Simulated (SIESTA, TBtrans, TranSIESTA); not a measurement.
# Transport through Ir(111) with the stacking steps - + -, part 2 of 3

Aim: how much does the transmission of Ir(111) with the stacking steps - + - hang on the level of theory, and what does each level cost? The current runs along the third cell vector; the first and last atoms are layers of the leads.

SIESTA 5.4.2, TranSIESTA 5.4.2 and TBtrans 5.4.2; PBE, numerical atomic orbitals (DZP), PseudoDojo norm-conserving files converted to PSML; other levels are named step by step (the session's first sound run).

So far. Step 2 (One principal layer of the lead): SIESTA lists orbital radii in bohr. The longest on the lead's atoms, 5.96 bohr, is 3.15 Å, so two such orbitals overlap up to 6.31 Å; the nearest atoms of layers two apart are 9.08 Å apart. The projectors of the pseudopotentials let the Hamiltonian reach a little farther than the overlap. Step 3 (Self-consistent junction, 0 V, case PBE, DZP): The open region is not held to a fixed charge; it ends 6.8e-4 electron over neutrality, which is small.

## Step 4: Transmission at zero bias, case PBE, DZP

This step: PBE, numerical atomic orbitals (DZP), PseudoDojo norm-conserving files converted to PSML; open system by non-equilibrium Green functions (TBtrans 5.4.2).

T(E) comes from the Green function of the saved Hamiltonian with both leads attached, energy by energy.

TBT.fdf reads:

```
TS.Voltage 0 eV
%block TBT.k
  18 0 0 0.0
  0 18 0 0.0
  0 0 1 0.0
%endblock TBT.k
%block TBT.Contour.line
  from -1.02 eV to 1.02 eV
  delta 0.04 eV
  method mid-rule
%endblock TBT.Contour.line
TBT.T.Bulk true
TBT.DOS.Gf true
TBT.T.Eig 0
TBT.Elecs.Eta 0.0001 eV
%include DEV.fdf
```

Started as:

```console
$ OMP_NUM_THREADS=1 mpirun -n 4 tbtrans TBT.fdf > dzp.tbt0.out
```

Output:

```text
[set-up: chosen lines alone; mixer, timer, moment and ruler lines and repeats of a warning are left out throughout]
                           *  WELCOME TO TBtrans  *
reinit: Reading from file TBT.fdf
reinit: System Label: DEV
tbt: Number of transport k-points = 164
tbt: Electronic temperature (reference)             =  300.0000 K
tbt: No applied bias
tbt:           >> Electrodes <<
tbt: >> Left
tbt:   Chemical shift                               =    0.000000 eV
tbt:   Electronic temperature                       =  300.000000 K
tbt:   Electrode self-energy imaginary Eta          =  0.1000E-03 eV
tbt: >> Right
tbt:   Chemical shift                               =    0.000000 eV
tbt:   Electronic temperature                       =  300.000000 K
tbt:   Electrode self-energy imaginary Eta          =  0.1000E-03 eV
ts:              >> TBtrans contour <<
 Left principal cell is perfect!
 Right principal cell is perfect!
Region (10): [A]-device
  [ 4 -- 13 ]
  [ 1 -- 3 ]
  [ 4 -- 5 ]
  [ 14 -- 16 ]
  [ 12 -- 13 ]
Region (6): [TRI] device region
tbt: [memory] sum of electrode and sparse: 8.736 MB
tbt: Estimated file size of DEV.TBT.nc: 9.805 MB
[...]
Currents (ensure entire Fermi function window):
Left -> Right, V [V] / I [A]:  0.00000     V /  0.00000     A
Left -> Right, V [V] / P [W]:  0.00000     V /  0.00000     W
```

Run time: 59 s. Hardware: 4 MPI ranks of Arm Neoverse V1, shared host; peak memory 0.19 GiB.

This step gave:

```yaml
transmission_at_the_fermi_level: 1.303
open_channels_of_the_lead: 1.690
conductance: 1.305 G₀
conductance_per_area: 1.56e15 S/m²
thermopower: -5.134 μV/K
```

One spin. The transmission by energy, zero at the Fermi level:

| energy (eV) | transmission |
| --- | --- |
| -1.000 | 0.978 |
| -0.920 | 1.00 |
| -0.800 | 1.04 |
| -0.720 | 1.09 |
| -0.600 | 1.06 |
| -0.520 | 1.07 |
| -0.440 | 1.10 |
| -0.320 | 1.14 |
| -0.240 | 1.12 |
| -0.160 | 1.10 |
| -0.040 | 1.27 |
| 0.000 | 1.30 |
| 0.040 | 1.35 |
| 0.160 | 1.40 |
| 0.240 | 1.40 |
| 0.320 | 1.39 |
| 0.440 | 1.51 |
| 0.520 | 1.41 |
| 0.600 | 1.30 |
| 0.720 | 1.28 |
| 0.800 | 1.12 |
| 0.920 | 0.883 |
| 1.000 | 0.738 |

At the mean Fermi level; k in fractions of b1, b2. Transmission by k, the first 40 of 164 rows:

| k1 | k2 | weight | t |
| --- | --- | --- | --- |
| -0.4444 | -1.69e-17 | 0.006173 | 1.127 |
| -0.3889 | -3.51e-17 | 0.006173 | 0.9768 |
| -0.3333 | 6.09e-18 | 0.006173 | 1.983 |
| -0.2778 | 7.66e-18 | 0.006173 | 1.938 |
| -0.2222 | -8.43e-18 | 0.006173 | 1.947 |
| -0.1667 | 3.04e-18 | 0.006173 | 1.928 |
| -0.1111 | -4.21e-18 | 0.006173 | 1.884 |
| -0.05556 | -2.11e-18 | 0.006173 | 1.793 |
| 0 | 0 | 0.003086 | 1.806 |
| 0.5 | 3.82e-17 | 0.003086 | 1.089 |
| -0.4444 | 0.05556 | 0.006173 | 1.015 |
| -0.3889 | 0.05556 | 0.006173 | 0.9885 |
| -0.3333 | 0.05556 | 0.006173 | 2.545 |
| -0.2778 | 0.05556 | 0.006173 | 1.801 |
| -0.2222 | 0.05556 | 0.006173 | 1.902 |
| -0.1667 | 0.05556 | 0.006173 | 1.882 |
| -0.1111 | 0.05556 | 0.006173 | 1.879 |
| -0.05556 | 0.05556 | 0.006173 | 1.866 |
| 0 | 0.05556 | 0.006173 | 1.792 |
| 0.05556 | 0.05556 | 0.006173 | 1.792 |
| 0.1111 | 0.05556 | 0.006173 | 1.866 |
| 0.1667 | 0.05556 | 0.006173 | 1.879 |
| 0.2222 | 0.05556 | 0.006173 | 1.882 |
| 0.2778 | 0.05556 | 0.006173 | 1.902 |
| 0.3333 | 0.05556 | 0.006173 | 1.8 |
| 0.3889 | 0.05556 | 0.006173 | 2.545 |
| 0.4444 | 0.05556 | 0.006173 | 0.9885 |
| 0.5 | 0.05556 | 0.006173 | 1.015 |
| -0.4444 | 0.1111 | 0.006173 | 0.9477 |
| -0.3889 | 0.1111 | 0.006173 | 0.8317 |
| -0.3333 | 0.1111 | 0.006173 | 1.012 |
| -0.2778 | 0.1111 | 0.006173 | 1.557 |
| -0.2222 | 0.1111 | 0.006173 | 1.288 |
| -0.1667 | 0.1111 | 0.006173 | 1.797 |
| -0.1111 | 0.1111 | 0.006173 | 1.797 |
| -0.05556 | 0.1111 | 0.006173 | 1.879 |
| 0 | 0.1111 | 0.006173 | 1.884 |
| 0.05556 | 0.1111 | 0.006173 | 1.866 |
| 0.1111 | 0.1111 | 0.006173 | 1.884 |
| 0.1667 | 0.1111 | 0.006173 | 1.879 |

Mulliken DOS an atom, one spin over height of the atomic layer and energy from the Fermi level.

Ten even steps from '_' (0.28 states/eV) to '@' (0.97 states/eV), each cell a mean:
```
====--::::--====----
##****++++********##
@@##%%@@@@%%##%%%%@@
@@####****####%%##%%
%%%%##****##%%##%%@@
**############++**##
++++########++====++
====++++++++==----==
--==++++++++==------
**++**####**++++**##
==++##@@@@##++------
::--==++++==--::::::
::..--------....::::
____........________
..--::----::--......
::::--------::::::::
--::::::::::::----==
==----::::----======
==--::::::::--==--==
::::........::::::::
::::........::::::::
......____..........
```
Columns: height of the atomic layer (Å) from 7.82 to 27.9; rows upwards: energy from the Fermi level (eV) from -1 to 1.

One spin. Open channels of the lead against energy, zero at the Fermi level:

energy (eV), open channels of the lead and a bar from the least value:
```
   -1.000       1.54 #############
   -0.920       1.48 ###########
   -0.800       1.50 ############
   -0.720       1.54 #############
   -0.600       1.63 ################
   -0.520       1.63 ################
   -0.440       1.52 ############
   -0.320       1.47 ###########
   -0.240       1.45 ##########
   -0.160       1.45 ##########
   -0.040       1.58 ##############
    0.000       1.69 ##################
    0.040       1.69 ##################
    0.160       1.87 ########################
    0.240       1.78 #####################
    0.320       1.71 ###################
    0.440       1.99 ############################
    0.520       2.04 ##############################
    0.600       1.97 ############################
    0.720       1.91 ##########################
    0.800       1.75 ####################
    0.920       1.36 #######
    1.000       1.16
```

One spin; device region. Density of states, device against energy, zero at the Fermi level; read off at these points:

energy (eV), density of states, device (states/eV) and a bar from the least value:
```
   -1.000       3.70 ##
   -0.960       3.69 ##
   -0.880       4.20 #####
   -0.840       4.82 ########
   -0.800       3.84 ###
   -0.720       4.26 #####
   -0.680       5.79 #############
   -0.640       5.76 #############
   -0.560       5.23 ##########
   -0.520       4.71 #######
   -0.440       4.34 ######
   -0.400       5.10 #########
   -0.360       6.37 ################
   -0.280       3.44 #
   -0.240       3.26 
   -0.200       3.26 
   -0.120       5.20 ##########
   -0.080       5.21 ##########
   -0.040       4.95 #########
    0.000       6.21 ###############
    0.040       7.88 ########################
    0.080       6.23 ###############
    0.120       8.09 #########################
    0.200       5.71 #############
    0.240       6.15 ###############
    0.280       5.18 ##########
    0.360       6.15 ###############
    0.400       6.87 ##################
    0.440       7.35 #####################
    0.520       7.64 ######################
    0.560       8.50 ###########################
    0.640       8.12 #########################
    0.680       8.26 ##########################
    0.720       7.85 ########################
    0.760       9.12 ##############################
    0.800       9.11 ##############################
    0.840       7.50 ######################
    0.880       7.35 #####################
    0.960       5.40 ###########
    1.000       4.59 #######
```

The conductance is 1.30 G0. By hand: With G0 = 2e²/h = 77.48 µS, G = 1.30 × 77.48 µS = 101 µS, a resistance of 9.89 kΩ a cell. Mott's formula S = −(π²k²T/3e) d ln T/dE has the factor 7.33 µV/K × eV at 300 K; T(−0.05 eV) = 1.263 and T(+0.05 eV) = 1.355 give a slope of 0.705 per eV and S ≈ -5.17 µV/K, against -5.13 from the full integral. Per area that is a resistance of 6.4e-4 Ω µm², or 0.134 fΩ m² once the contact resistance of the lead's 1.650 channels (thermal mean) is taken off.

## Step 5: The junction at zero bias, case basis TZP

This step: PBE, numerical atomic orbitals (TZP), PseudoDojo norm-conserving files converted to PSML; open system by non-equilibrium Green functions (TranSIESTA 5.4.2).

Changed here: basis TZP. A smaller basis is cheaper as a rule and a larger one more complete; the conductance shows what that is worth. The electrode was run again at this level first.

DEV.fdf reads:

```
SystemLabel DEV
NumberOfAtoms 16
NumberOfSpecies 1
%block ChemicalSpeciesLabel
  1 77 Ir
%endblock ChemicalSpeciesLabel
LatticeConstant 1.0 Ang
%block LatticeVectors
  2.736503 0.000000 0.000000
  1.368252 2.369881 0.000000
  0.000000 0.000000 35.749529
%endblock LatticeVectors
AtomicCoordinatesFormat Ang
%block AtomicCoordinatesAndAtomicSpecies
  0.000000 0.000000 1.117173 1
  1.368252 0.789960 3.351518 1
  2.736503 1.579921 5.585864 1
  0.000000 0.000000 7.820209 1
  1.368252 0.789960 10.054555 1
  2.736503 1.579921 12.288900 1
  1.368252 0.789960 14.523246 1
  2.736503 1.579921 16.757592 1
  1.368252 0.789960 18.991937 1
  2.736503 1.579921 21.226283 1
  0.000000 0.000000 23.460628 1
  1.368252 0.789960 25.694974 1
  2.736503 1.579921 27.929319 1
  0.000000 0.000000 30.163665 1
  1.368252 0.789960 32.398010 1
  2.736503 1.579921 34.632356 1
%endblock AtomicCoordinatesAndAtomicSpecies
XC.Functional GGA
XC.Authors PBE
PAO.BasisSize TZP
PAO.EnergyShift 0.01 Ry
PAO.SplitNorm 0.15
Mesh.Cutoff 300 Ry
ElectronicTemperature 300 K
Spin non-polarized
MaxSCFIterations 200
SCF.MustConverge true
SCF.DM.Tolerance 0.002
SCF.H.Tolerance 0.03 eV
TS.SCF.DM.Tolerance 0.0001
TS.SCF.H.Tolerance 2.205e-04 Ry
SCF.Mixer.Method Pulay
SCF.Mixer.Weight 0.05
SCF.Mixer.History 10
WriteMullikenPop 1
%block kgrid.MonkhorstPack
  10 0 0 0.0
  0 10 0 0.0
  0 0 2 0.0
%endblock kgrid.MonkhorstPack
%block TS.Elecs
  Left
  Right
%endblock TS.Elecs
%block TS.Elec.Left
  HS ELEC.TSHS
  DM-init bulk
  chemical-potential Left
  semi-inf-direction -A3
  electrode-position 1
  bulk true
  Eta 0.0001 eV
  Out-of-core true
  tbt.Out-of-core false
%endblock TS.Elec.Left
%block TS.Elec.Right
  HS ELEC.TSHS
  DM-init bulk
  chemical-potential Right
  semi-inf-direction +A3
  electrode-position end -1
  bulk true
  Eta 0.0001 eV
  Out-of-core true
  tbt.Out-of-core false
%endblock TS.Elec.Right
%block TS.ChemPots
  Left
  Right
%endblock TS.ChemPots
%block TS.ChemPot.Left
  mu V/2
  contour.eq
    begin
      C-Left
      T-Left
    end
%endblock TS.ChemPot.Left
%block TS.Contour.C-Left
  part circle
  from -120.0 eV + V/2 to -10 kT + V/2
  points 40
  method g-legendre
%endblock TS.Contour.C-Left
%block TS.Contour.T-Left
  part tail
  from prev to inf
  points 10
  method g-fermi
%endblock TS.Contour.T-Left
%block TS.ChemPot.Right
  mu -V/2
  contour.eq
    begin
      C-Right
      T-Right
    end
%endblock TS.ChemPot.Right
%block TS.Contour.C-Right
  part circle
  from -120.0 eV - V/2 to -10 kT - V/2
  points 40
  method g-legendre
%endblock TS.Contour.C-Right
%block TS.Contour.T-Right
  part tail
  from prev to inf
  points 10
  method g-fermi
%endblock TS.Contour.T-Right
TS.Elecs.Neglect.Principal true
TS.Contours.Eq.Pole 2.5 eV
%block TS.Contours.nEq
  neq
%endblock TS.Contours.nEq
%block TS.Contour.nEq.neq
  part line
  from -|V|/2 - 5 kT to |V|/2 + 5 kT
  delta 0.02 eV
  method mid-rule
%endblock TS.Contour.nEq.neq
Diag.ParallelOverK true
SaveElectrostaticPotential true
DM.UseSaveDM true
SolutionMethod transiesta
TS.Voltage 0 eV
TS.SCF.dQ.Converge false
TS.Contours.nEq.Eta 0.005 eV
```

Started as:

```console
$ OMP_NUM_THREADS=1 mpirun -n 4 siesta DEV.fdf > tzp.scf0.out
```

Output:

```text
[...]
initatomlists: Number of atoms, orbitals, and projectors:     16   400   512
siesta: k-grid: Number of k-points = 116
ts: Voltage                                         =    0.0000 Volts
Attempting to read DM, EDM from TSDE file... Failed...
Attempting to read DM from file... Failed...
InitMesh: MESH = 30 x 30 x 384 = 345600
[...]
iscf     Eharris(eV)        E_KS(eV)     FreeEng(eV)     dDmax    Ef(eV) dHmax(eV)
[...]
ts-scf:   11   -56307.382546   -56307.361461   -56307.361461  0.000657 -2.580724  0.071800
[...]
ts-scf:   13   -56307.385194   -56307.378827   -56307.378827  0.000122 -2.580724  0.001598
ts-q:   169.381    50.381     0.619    50.381     0.620  0.669E-03
ts-scf:   14   -56307.381674   -56307.380257   -56307.380257  0.000037 -2.580724  0.002866
[...]
SCF Convergence by DM+H criterion
max |DM_out - DM_in|         :     0.0000374114
max |H_out - H_in|      (eV) :     0.0028657694
     Q(TS) - Q(dev)          :     0.0006686729
SCF cycle converged after 14 iterations
Total charge                  [Q]  :    272.00067
Excess charge                [dQ]  :  6.68673E-04
siesta:         Total =  -50120.649413
siesta:         Fermi =      -2.580724
Job completed
```

Wall time 5.1 min (4 MPI ranks); peak memory 1.2 GiB.

The open region is not held to a fixed charge; it ends 6.7e-4 electron over neutrality, which is small.

## Step 6: T(E) at 0 V, case basis TZP

This step: PBE, numerical atomic orbitals (TZP), PseudoDojo norm-conserving files converted to PSML; open system by non-equilibrium Green functions (TBtrans 5.4.2).

TBT.fdf is that of step 4.

Started as:

```console
$ OMP_NUM_THREADS=1 mpirun -n 4 tbtrans TBT.fdf > tzp.tbt0.out
```

Output:

```text
[set-up: chosen lines alone; mixer, timer, moment and ruler lines and repeats of a warning are left out throughout]
                           *  WELCOME TO TBtrans  *
reinit: Reading from file TBT.fdf
reinit: System Label: DEV
tbt: Number of transport k-points = 164
tbt: Electronic temperature (reference)             =  300.0000 K
tbt: No applied bias
tbt:           >> Electrodes <<
tbt: >> Left
tbt:   Chemical shift                               =    0.000000 eV
tbt:   Electronic temperature                       =  300.000000 K
[...]
tbt:   Electronic temperature                       =  300.000000 K
tbt:   Electrode self-energy imaginary Eta          =  0.1000E-03 eV
ts:              >> TBtrans contour <<
 Left principal cell is perfect!
 Right principal cell is perfect!
Region (10): [A]-device
  [ 4 -- 13 ]
  [ 1 -- 3 ]
  [ 4 -- 5 ]
  [ 14 -- 16 ]
  [ 12 -- 13 ]
Region (6): [TRI] device region
tbt: [memory] sum of electrode and sparse: 14.940 MB
tbt: Estimated file size of DEV.TBT.nc: 12.869 MB
[...]
Currents (ensure entire Fermi function window):
Left -> Right, V [V] / I [A]:  0.00000     V /  0.00000     A
Left -> Right, V [V] / P [W]:  0.00000     V /  0.00000     W
```

The job ended after 2 min (4 MPI ranks; peak memory 0.22 GiB).

One spin. Transmission against energy, zero at the Fermi level:

| energy (eV) | transmission |
| --- | --- |
| -1.000 | 0.971 |
| -0.920 | 0.995 |
| -0.800 | 1.04 |
| -0.720 | 1.08 |
| -0.600 | 1.06 |
| -0.520 | 1.07 |
| -0.440 | 1.10 |
| -0.320 | 1.14 |
| -0.240 | 1.12 |
| -0.160 | 1.10 |
| -0.040 | 1.26 |
| 0.000 | 1.30 |
| 0.040 | 1.35 |
| 0.160 | 1.40 |
| 0.240 | 1.40 |
| 0.320 | 1.39 |
| 0.440 | 1.51 |
| 0.520 | 1.41 |
| 0.600 | 1.31 |
| 0.720 | 1.29 |
| 0.800 | 1.13 |
| 0.920 | 0.871 |
| 1.000 | 0.745 |

The conductance is 1.30 G0, within 0.5 % of that of the case PBE, DZP. By hand: Mott's formula S = −(π²k²T/3e) d ln T/dE has the factor 7.33 µV/K × eV at 300 K; T(−0.05 eV) = 1.257 and T(+0.05 eV) = 1.358 give a slope of 0.773 per eV and S ≈ -5.67 µV/K, against -5.38 from the full integral. Per area that is a resistance of 6.4e-4 Ω µm², or 0.134 fΩ m² once the contact resistance of the lead's 1.649 channels (thermal mean) is taken off.

## Step 7: The junction at zero bias, case two zetas on s and p semicore shells

This step: PBE, numerical atomic orbitals (DZP), PseudoDojo norm-conserving files converted to PSML; open system by non-equilibrium Green functions (TranSIESTA 5.4.2).

Changed here: two zetas on s and p semicore shells. A second zeta on the semicore shells lowers the energy and can shift d bands. The electrode was run again at this level first.

Edit DEV.fdf of step 5 so:

```diff
@@ -33,3 +33,3 @@
 XC.Authors PBE
-PAO.BasisSize TZP
+PAO.BasisSize DZP
 PAO.EnergyShift 0.01 Ry
@@ -49,2 +49,13 @@
 WriteMullikenPop 1
+%block PAO.Basis
+Ir 4
+  n=5 0 2
+    0.0 0.0
+  n=6 0 2 P 1
+    0.0 0.0
+  n=5 1 2
+    0.0 0.0
+  n=5 2 2
+    0.0 0.0
+%endblock PAO.Basis
 %block kgrid.MonkhorstPack
```

Started as:

```console
$ OMP_NUM_THREADS=1 mpirun -n 4 siesta DEV.fdf > semicore.scf0.out
```

Output:

```text
[...]
initatomlists: Number of atoms, orbitals, and projectors:     16   368   512
siesta: k-grid: Number of k-points = 116
ts: Voltage                                         =    0.0000 Volts
Attempting to read DM, EDM from TSDE file... Failed...
Attempting to read DM from file... Failed...
InitMesh: MESH = 30 x 30 x 384 = 345600
[...]
iscf     Eharris(eV)        E_KS(eV)     FreeEng(eV)     dDmax    Ef(eV) dHmax(eV)
[...]
ts-scf:   13   -56329.469418   -56329.457069   -56329.457069  0.000221 -2.484978  0.017107
[...]
ts-scf:   15   -56329.456844   -56329.458312   -56329.458312  0.000066 -2.484978  0.006001
ts-q:   169.565    50.565     0.435    50.565     0.436  0.967E-03
ts-scf:   16   -56329.450318   -56329.454375   -56329.454375  0.000095 -2.484978  0.002868
[...]
SCF Convergence by DM+H criterion
max |DM_out - DM_in|         :     0.0000950972
max |H_out - H_in|      (eV) :     0.0028680046
     Q(TS) - Q(dev)          :     0.0009673041
SCF cycle converged after 16 iterations
Total charge                  [Q]  :    272.00097
Excess charge                [dQ]  :  9.67304E-04
siesta:         Total =  -50121.565722
siesta:         Fermi =      -2.484978
Job completed
```

Elapsed: 3.8 min, on 4 MPI ranks; peak memory 1 GiB.

The open region is not held to a fixed charge; it ends 9.7e-4 electron over neutrality, which is small.

## Step 8: T(E) at 0 V, case two zetas on s and p semicore shells

This step: PBE, numerical atomic orbitals (DZP), PseudoDojo norm-conserving files converted to PSML; open system by non-equilibrium Green functions (TBtrans 5.4.2).

TBT.fdf is that of step 6.

Started as:

```console
$ OMP_NUM_THREADS=1 mpirun -n 4 tbtrans TBT.fdf > semicore.tbt0.out
```

Output:

```text
[set-up: chosen lines alone; mixer, timer, moment and ruler lines and repeats of a warning are left out throughout]
                           *  WELCOME TO TBtrans  *
reinit: Reading from file TBT.fdf
reinit: System Label: DEV
tbt: Number of transport k-points = 164
tbt: Electronic temperature (reference)             =  300.0000 K
tbt: No applied bias
tbt:           >> Electrodes <<
tbt: >> Left
tbt:   Chemical shift                               =    0.000000 eV
tbt:   Electronic temperature                       =  300.000000 K
[...]
tbt:   Electronic temperature                       =  300.000000 K
tbt:   Electrode self-energy imaginary Eta          =  0.1000E-03 eV
ts:              >> TBtrans contour <<
 Left principal cell is perfect!
 Right principal cell is perfect!
Region (10): [A]-device
  [ 4 -- 13 ]
  [ 1 -- 3 ]
  [ 4 -- 5 ]
  [ 14 -- 16 ]
  [ 12 -- 13 ]
Region (6): [TRI] device region
tbt: [memory] sum of electrode and sparse: 9.710 MB
tbt: Estimated file size of DEV.TBT.nc: 11.847 MB
[...]
Currents (ensure entire Fermi function window):
Left -> Right, V [V] / I [A]:  0.00000     V /  0.00000     A
Left -> Right, V [V] / P [W]:  0.00000     V /  0.00000     W
```

The job ended after 96 s (4 MPI ranks; peak memory 0.22 GiB).

One spin. Transmission against energy, zero at the Fermi level:

| energy (eV) | transmission |
| --- | --- |
| -1.000 | 0.974 |
| -0.920 | 1.00 |
| -0.880 | 1.04 |
| -0.800 | 1.03 |
| -0.720 | 1.07 |
| -0.640 | 1.08 |
| -0.600 | 1.05 |
| -0.520 | 1.06 |
| -0.440 | 1.10 |
| -0.360 | 1.16 |
| -0.320 | 1.13 |
| -0.240 | 1.12 |
| -0.160 | 1.10 |
| -0.120 | 1.16 |
| -0.040 | 1.26 |
| 0.000 | 1.30 |
| 0.040 | 1.35 |
| 0.120 | 1.39 |
| 0.160 | 1.40 |
| 0.240 | 1.39 |
| 0.320 | 1.39 |
| 0.360 | 1.45 |
| 0.440 | 1.51 |
| 0.520 | 1.42 |
| 0.600 | 1.29 |
| 0.640 | 1.35 |
| 0.720 | 1.30 |
| 0.800 | 1.15 |
| 0.880 | 0.990 |
| 0.920 | 0.900 |
| 1.000 | 0.765 |

The conductance is 1.30 G0, within 0.5 % of that of the case PBE, DZP. Per area that is a resistance of 6.4e-4 Ω µm², or 0.135 fΩ m² once the contact resistance of the lead's 1.649 channels (thermal mean) is taken off.

(Part 2 of 3 ends here.)

[Logs are printed without paths, hosts, clocks, repeated set-up lines and the standing remarks that a program may print on its own settings, such as how far it seeks lower states.]

[Hosts, paths, dates, database ids (printed as entryN), source tags and the programs' standing remarks are cut or masked in the printed files.]

[The hand estimate by Mott's formula is printed only where it lies within 25 % of the full integral.]
